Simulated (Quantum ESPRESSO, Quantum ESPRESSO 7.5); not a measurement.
# Pd(100), 5 layers against a metal electrode: a series in the charge of the slab

Wanted: a table for Pd(100), 5 layers against a metal electrode against the charge of the slab, and what can be fitted to it.

Calculated with Quantum ESPRESSO 7.5; plane-wave DFT, PBE, GBRV ultrasoft pseudopotentials.

### 1. The structure

The structure is cubic, space group Fm-3m (No. 225). Conventional cell: a = 3.890 Å, b = 3.890 Å, c = 3.890 Å, α = 90.00°, β = 90.00°, γ = 90.00°. Pd has 12 Pd at 2.75 Å nearest.

Set-up: The slab is relaxed neutral, then held. ESM with bc3: vacuum below and a metal electrode about 6 Å above the top atoms. Cold smearing of 0.02 Ry. Charges are set per cell from the starting area. The slabs take the lattice constants of the bulk relaxed by the same program.

Members 2, 3, 4.5, 6, 7 and 8 took the same steps and show in the table alone.

### 2. Relaxing cell and ions of the reference

The bulk crystal is relaxed in cell and atoms; the members are built on its lattice constants.

Input file ref.vc.in:

```
&control
  prefix = 'ref.vc'
  outdir = './out'
  pseudo_dir = './pseudo'
  nstep = 40
  forc_conv_thr = 0.0003
  calculation = 'vc-relax'
/
&system
  ibrav = 0
  nat = 1
  ntyp = 1
  ecutwfc = 50
  ecutrho = 250
  occupations = 'smearing'
  smearing = 'mv'
  degauss = 0.02
/
&electrons
  conv_thr = 1e-09
  mixing_beta = 0.4
  electron_maxstep = 120
/
&ions
/
&cell
  press_conv_thr = 0.3
/
ATOMIC_SPECIES
  Pd  106.4200  pd_pbe_v1.4.uspp.F.UPF
CELL_PARAMETERS angstrom
  0.00000000000000 1.94500000000000 1.94500000000000
  1.94500000000000 0.00000000000000 1.94500000000000
  1.94500000000000 1.94500000000000 0.00000000000000
ATOMIC_POSITIONS crystal
  Pd  0.000000000000 0.000000000000 0.000000000000
K_POINTS automatic
  18 18 18 0 0 0
```

Run with:

```bash
OMP_NUM_THREADS=1 mpirun -n 4 pw.x -nk 4 -in ref.vc.in > ref.vc.out
```

Log:

```text
Program PWSCF v.7.5 starts
[citation notice left out]

     Parallel version (MPI & OpenMP), running on       4 processor cores
     Number of MPI processes:                 4
     Threads/MPI process:                     1

     MPI processes distributed on     1 nodes
[...]
Current dimensions of program PWSCF are:
     Max number of different atomic species (ntypx) = 10
     Max number of k-points (npk) =  40000
     Max angular momentum in pseudopotentials (lmaxx) =  4
     Message from routine setup:
     using ibrav=0 with symmetry is DISCOURAGED, use correct ibrav instead

     K-points division:     npool     =       4
     Subspace diagonalization in iterative solution of the eigenvalue problem:
     a serial algorithm will be used

     G-vector sticks info
     --------------------
     sticks:   dense  smooth     PW     G-vecs:    dense   smooth      PW
     Sum         463     367    121                 6615     4693     941

     Using Slab Decomposition

     bravais-lattice index     =            0
     lattice parameter (alat)  =       5.1980  a.u.
     unit-cell volume          =      99.3083 (a.u.)^3
     number of atoms/cell      =            1
     number of atomic types    =            1
     number of electrons       =        16.00
     number of Kohn-Sham states=           12
     kinetic-energy cutoff     =      50.0000  Ry
     charge density cutoff     =     250.0000  Ry
     scf convergence threshold =      1.0E-09
     mixing beta               =       0.4000
     number of iterations used =            8  plain     mixing
     energy convergence thresh.=      1.0E-04
     force convergence thresh. =      3.0E-04
     press convergence thresh. =      3.0E-01
     Exchange-correlation=  SLA  PW   PBX  PBC
                           (   1   4   3   4   0   0   0)
     nstep                     =           40

     celldm(1)=   5.197966  celldm(2)=   0.000000  celldm(3)=   0.000000
     celldm(4)=   0.000000  celldm(5)=   0.000000  celldm(6)=   0.000000

     crystal axes: (cart. coord. in units of alat)
               a(1) = (   0.000000   0.707107   0.707107 )
               a(2) = (   0.707107   0.000000   0.707107 )
               a(3) = (   0.707107   0.707107   0.000000 )

     reciprocal axes: (cart. coord. in units 2 pi/alat)
               b(1) = ( -0.707107  0.707107  0.707107 )
               b(2) = (  0.707107 -0.707107  0.707107 )
               b(3) = (  0.707107  0.707107 -0.707107 )

     PseudoPot. # 1 for Pd read from file:
     ./pseudo/pd_pbe_v1.4.uspp.F.UPF
     Pseudo is Ultrasoft + core correction, Zval = 16.0
     Generated by new atomic code, or converted to UPF format
     Using radial grid of  887 points,  6 beta functions with:
                l(1) =   0
                l(2) =   0
                l(3) =   1
                l(4) =   1
                l(5) =   2
                l(6) =   2
     Q(r) pseudized with  8 coefficients,  rinner =    1.130   1.130   1.130
                                                       1.130   1.130

     atomic species   valence    mass     pseudopotential
     Pd               16.00   106.42000     Pd( 1.00)

     48 Sym. Ops., with inversion, found

   Cartesian axes

     site n.     atom                  positions (alat units)
         1        Pd     tau(   1) = (   0.0000000   0.0000000   0.0000000  )

     number of k points=   195  Marzari-Vanderbilt smearing, width (Ry)=  0.0200

     Number of k-points >= 100: set verbosity='high' to print them.

     Dense  grid:     6615 G-vectors     FFT dimensions: (  27,  27,  27)

     Smooth grid:     4693 G-vectors     FFT dimensions: (  24,  24,  24)

     Estimated max dynamical RAM per process >      17.33 MB

     Estimated total dynamical RAM >      64.46 MB

     Initial potential from superposition of free atoms

     starting charge      15.5000, renormalised to      16.0000

     negative rho (up, down):  7.262E-02 0.000E+00
     Starting wfcs are   12 randomized atomic wfcs

     total cpu time spent up to now is        0.6 secs

     per-process dynamical memory:    16.5 Mb

     Self-consistent Calculation

     iteration #  1     ecut=    50.00 Ry     beta= 0.40
     Davidson diagonalization with overlap
     ethr =  1.00E-02,  avg # of iterations =  4.2

     negative rho (up, down):  7.178E-02 0.000E+00

     total cpu time spent up to now is        1.3 secs

     total energy              =    -198.47306982 Ry
     estimated scf accuracy    <       1.08858509 Ry

     iteration #  2     ecut=    50.00 Ry     beta= 0.40
[...]
negative rho (up, down):  7.235E-02 0.000E+00

[...]
total energy              =    -198.70062794 Ry
     estimated scf accuracy    <       0.01094935 Ry

     iteration #  3     ecut=    50.00 Ry     beta= 0.40
[...]
negative rho (up, down):  7.295E-02 0.000E+00

[...]
total energy              =    -198.70198506 Ry
     estimated scf accuracy    <       0.00168980 Ry

     iteration #  4     ecut=    50.00 Ry     beta= 0.40
[...]
negative rho (up, down):  7.299E-02 0.000E+00

[...]
total energy              =    -198.70205089 Ry
     estimated scf accuracy    <       0.00000337 Ry

     iteration #  5     ecut=    50.00 Ry     beta= 0.40
[...]
negative rho (up, down):  7.310E-02 0.000E+00

[...]
total energy              =    -198.70205213 Ry
     estimated scf accuracy    <       0.00000102 Ry

     iteration #  6     ecut=    50.00 Ry     beta= 0.40
[...]
negative rho (up, down):  7.310E-02 0.000E+00

[...]
total energy              =    -198.70205212 Ry
     estimated scf accuracy    <       0.00000054 Ry

     iteration #  7     ecut=    50.00 Ry     beta= 0.40
[...]
negative rho (up, down):  7.310E-02 0.000E+00

[...]
total energy              =    -198.70205222 Ry
     estimated scf accuracy    <          1.6E-09 Ry

     iteration #  8     ecut=    50.00 Ry     beta= 0.40
[...]
negative rho (up, down):  7.310E-02 0.000E+00

[...]
End of self-consistent calculation

     Number of k-points >= 100: set verbosity='high' to print the bands.

     the Fermi energy is    18.8119 ev

!    total energy              =    -198.70205222 Ry
     estimated scf accuracy    <          3.4E-10 Ry
     smearing contrib. (-TS)   =       0.00008104 Ry
[...]
End of self-consistent calculation

     Number of k-points >= 100: set verbosity='high' to print the bands.

     the Fermi energy is    17.7885 ev

!    total energy              =    -198.70311101 Ry
     estimated scf accuracy    <          5.3E-13 Ry
     smearing contrib. (-TS)   =       0.00007948 Ry
     internal energy E=F+TS    =    -198.70319049 Ry

     The total energy is F=E-TS. E is the sum of the following terms:
     one-electron contribution =     -46.36398240 Ry
     hartree contribution      =      36.52757764 Ry
     xc contribution           =     -31.34494635 Ry
     ewald contribution        =    -157.52183939 Ry

     convergence has been achieved in   4 iterations

     negative rho (up, down):  7.423E-02 0.000E+00

     Forces acting on atoms (cartesian axes, Ry/au):

     atom    1 type  1   force =     0.00000000    0.00000000    0.00000000

     Total force =     0.000000     Total SCF correction =     0.000000

     Computing stress (Cartesian axis) and pressure

     negative rho (up, down):  7.423E-02 0.000E+00
          total   stress  (Ry/bohr**3)                   (kbar)     P=        0.07
   0.00000051  -0.00000000   0.00000000            0.07       -0.00        0.00
  -0.00000000   0.00000051   0.00000000           -0.00        0.07        0.00
  -0.00000000   0.00000000   0.00000051           -0.00        0.00        0.07

     Energy error            =      1.6E-07 Ry
     Gradient error          =      0.0E+00 Ry/Bohr
     Cell gradient error     =      7.5E-02 kbar

     bfgs converged in   3 scf cycles and   2 bfgs steps
     (criteria: energy <  1.0E-04 Ry, force <  3.0E-04 Ry/Bohr, cell <  3.0E-01 kbar)

     End of BFGS Geometry Optimization

     Final enthalpy           =    -198.7031110105 Ry

     File ./out/ref.vc.bfgs deleted, as requested
Begin final coordinates
     new unit-cell volume =    103.42283 a.u.^3 (    15.32568 Ang^3 )
     density =     11.53062 g/cm^3

CELL_PARAMETERS (angstrom)
  -0.000000000   1.971499193   1.971499193
   1.971499193  -0.000000000   1.971499193
   1.971499193   1.971499193  -0.000000000

ATOMIC_POSITIONS (crystal)
Pd               0.0000000000        0.0000000000        0.0000000000
End final coordinates

[...]
Final scf calculation at the relaxed structure.
     The G-vectors are recalculated for the final unit cell
     Results may differ from those at the preceding step.

     G-vector sticks info
     --------------------
     sticks:   dense  smooth     PW     G-vecs:    dense   smooth      PW
     Sum         475     379    121                 6855     4957     941

     Using Slab Decomposition

     bravais-lattice index     =            0
     lattice parameter (alat)  =       5.1980  a.u.
     unit-cell volume          =     103.4228 (a.u.)^3
     number of atoms/cell      =            1
     number of atomic types    =            1
     number of electrons       =        16.00
     number of Kohn-Sham states=           12
     kinetic-energy cutoff     =      50.0000  Ry
     charge density cutoff     =     250.0000  Ry
     scf convergence threshold =      1.0E-11
     mixing beta               =       0.4000
     number of iterations used =            8  plain     mixing
     press convergence thresh. =      3.0E-01
     Exchange-correlation=  SLA  PW   PBX  PBC
                           (   1   4   3   4   0   0   0)

     celldm(1)=   5.197966  celldm(2)=   0.000000  celldm(3)=   0.000000
     celldm(4)=   0.000000  celldm(5)=   0.000000  celldm(6)=   0.000000

     crystal axes: (cart. coord. in units of alat)
               a(1) = (  -0.000000   0.716741   0.716741 )
               a(2) = (   0.716741  -0.000000   0.716741 )
               a(3) = (   0.716741   0.716741  -0.000000 )

     reciprocal axes: (cart. coord. in units 2 pi/alat)
               b(1) = ( -0.697602  0.697602  0.697602 )
               b(2) = (  0.697602 -0.697602  0.697602 )
               b(3) = (  0.697602  0.697602 -0.697602 )

     PseudoPot. # 1 for Pd read from file:
     ./pseudo/pd_pbe_v1.4.uspp.F.UPF
     Pseudo is Ultrasoft + core correction, Zval = 16.0
     Generated by new atomic code, or converted to UPF format
     Using radial grid of  887 points,  6 beta functions with:
                l(1) =   0
                l(2) =   0
                l(3) =   1
                l(4) =   1
                l(5) =   2
                l(6) =   2
     Q(r) pseudized with  8 coefficients,  rinner =    1.130   1.130   1.130
                                                       1.130   1.130

     atomic species   valence    mass     pseudopotential
     Pd               16.00   106.42000     Pd( 1.00)

     48 Sym. Ops., with inversion, found

   Cartesian axes

     site n.     atom                  positions (alat units)
         1        Pd     tau(   1) = (   0.0000000   0.0000000   0.0000000  )

     number of k points=   195  Marzari-Vanderbilt smearing, width (Ry)=  0.0200

     Number of k-points >= 100: set verbosity='high' to print them.

     Dense  grid:     6855 G-vectors     FFT dimensions: (  27,  27,  27)

     Smooth grid:     4957 G-vectors     FFT dimensions: (  24,  24,  24)

     Estimated max dynamical RAM per process >      17.89 MB

     Estimated total dynamical RAM >      66.53 MB

     Initial potential from superposition of free atoms

     starting charge      15.5000, renormalised to      16.0000

     negative rho (up, down):  7.390E-02 0.000E+00
     Starting wfcs are   12 randomized atomic wfcs

     total cpu time spent up to now is       11.3 secs

     per-process dynamical memory:    23.5 Mb

     Self-consistent Calculation

     iteration #  1     ecut=    50.00 Ry     beta= 0.40
     Davidson diagonalization with overlap
     ethr =  1.00E-06,  avg # of iterations = 10.0

     negative rho (up, down):  7.296E-02 0.000E+00

     total cpu time spent up to now is       12.6 secs

     total energy              =    -198.44935344 Ry
     estimated scf accuracy    <       1.15983341 Ry

[...]
iteration # 10     ecut=    50.00 Ry     beta= 0.40
[...]
negative rho (up, down):  7.423E-02 0.000E+00

[...]
End of self-consistent calculation

     Number of k-points >= 100: set verbosity='high' to print the bands.

     the Fermi energy is    17.7886 ev

!    total energy              =    -198.70318503 Ry
     estimated scf accuracy    <          2.4E-12 Ry
     smearing contrib. (-TS)   =       0.00007945 Ry
     internal energy E=F+TS    =    -198.70326449 Ry

     The total energy is F=E-TS. E is the sum of the following terms:
     one-electron contribution =     -46.36423266 Ry
     hartree contribution      =      36.52782488 Ry
     xc contribution           =     -31.34501733 Ry
     ewald contribution        =    -157.52183938 Ry

     convergence has been achieved in  10 iterations

     negative rho (up, down):  7.423E-02 0.000E+00

     Forces acting on atoms (cartesian axes, Ry/au):

     atom    1 type  1   force =     0.00000000    0.00000000    0.00000000

     Total force =     0.000000     Total SCF correction =     0.000000

     Computing stress (Cartesian axis) and pressure

     negative rho (up, down):  7.423E-02 0.000E+00
          total   stress  (Ry/bohr**3)                   (kbar)     P=        0.79
   0.00000534   0.00000000  -0.00000000            0.79        0.00       -0.00
   0.00000000   0.00000534   0.00000000            0.00        0.79        0.00
   0.00000000   0.00000000   0.00000534            0.00        0.00        0.79

[...]
=------------------------------------------------------------------------------=
   JOB DONE.
=------------------------------------------------------------------------------=
[...]
```

Run time: 18 s. Hardware: 4 MPI ranks of Arm Neoverse V1, shared host; peak memory 0.22 GiB.

The steps of the relaxation:

```
step  energy less that of the first step (eV)  largest force (eV/Å)  volume (Å³)
   1                                   0.0000                0.0000        14.72
   2                                  -0.0144                0.0000        15.32
   3                                  -0.0144                0.0000        15.33
   4                                  -0.0154                0.0000        15.33
```

```
conventional cell, symmetrised  before  after  change
                         a (Å)   3.890  3.943  +1.4 %
                         b (Å)   3.890  3.943  +1.4 %
                         c (Å)   3.890  3.943  +1.4 %
              volume (Å³/atom)   14.72  15.33  +4.1 %
```

The relaxed structure:

```
CELL_PARAMETERS angstrom
0.00000 1.97150 1.97150
1.97150 0.00000 1.97150
1.97150 1.97150 0.00000
ATOMIC_POSITIONS crystal
Pd 0.00000 0.00000 0.00000
```

 The last row is no step: it is a fresh SCF in the final cell with a new plane-wave basis, -1 meV from the row before.

This step gave:

```
free energy  : -2703.4946 eV
Fermi energy : 17.79 eV
```

(Continued in part 2 of 4.)

[Logs are printed without paths, hosts, clocks, repeated set-up lines and the standing remarks that a program may print on its own settings, such as how far it seeks lower states.]

[Hosts, paths, dates, database ids (printed as entryN), source tags and the programs' standing remarks are cut or masked in the printed files.]

[Maps of the electrostatic potential energy from the unnamed code leave out the sawtooth potential of an applied field or a dipole correction, so their vacuum need not be flat; planar profiles and work functions include it.]
